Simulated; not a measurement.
## CuPb2S2Br2, from a guessed structure to a relaxed one

Symmetry: I4/mmm, No. 139, tetragonal system. The conventional cell has a = 4.759 Å, b = 4.759 Å, c = 15.443 Å, α = 90.00°, β = 90.00°, γ = 90.00°. Pb has 4 S at 3.04 Å and 4 Br at 3.09 Å nearest. Nearest to Br lie 4 Pb at 3.09 Å. Cu has 4 S at 2.38 Å nearest. S has 2 Cu at 2.38 Å and 4 Pb at 3.04 Å nearest. Farther neighbours and most contacts between anions are not listed.

```xyz
7
Lattice="-2.3794 2.3794 7.7214 2.3794 -2.3794 7.7214 2.3794 2.3794 -7.7214" Properties=species:S:1:pos:R:3 pbc="T T T"
Pb    0.0000    0.0000    9.6114
Pb    0.0000    0.0000    5.8314
Br    2.3794    0.0000    3.8607
Br    0.0000    2.3794    3.8607
Cu    0.0000    0.0000    0.0000
S     2.3794    0.0000    0.0000
S     0.0000    2.3794    0.0000
```

```
method               : DFT, PBEsol, plane-wave PAW, files of the set soft_1, scalar-relativistic, ferromagnetic start, cell and ions relaxed at zero pressure; PAW set soft_1
program              : unnamed code
settings             : cutoff 420 eV, 8×8×8 k-mesh, Fermi-Dirac occupations, smearing width 0.05 eV, collinear spin, PAW set soft 1, starting moments 0 0 0 0 0.6 0 0 μB
cost                 : 1 run, 84 s in all on 4 threads of Arm Neoverse V1, shared host (the runs of this entry)
notes                : The program’s warnings: seeded moment not kept. Spin-orbit coupling is left out, which can matter for elements this heavy.
space group, relaxed : I4/mmm
conventional cell    : a = 4.759, b = 4.759, c = 15.443 Å; α = 90.0°, β = 90.0°, γ = 90.0°
volume per atom      : 24.98 Å³ (guess 27.83)
total moment         : 0.00 μB in the cell of 7 atoms
```

CuPb2S2Br2 relaxes to I4/mmm with a = 4.759, b = 4.759 and c = 15.443 Å. The guessed volume was 11 % too large.

[Logs are printed without paths, hosts, clocks, repeated set-up lines and the standing remarks that a program may print on its own settings, such as how far it seeks lower states.]

[Hosts, paths, dates, database ids (printed as entryN), source tags and the programs' standing remarks are cut or masked in the printed files.]
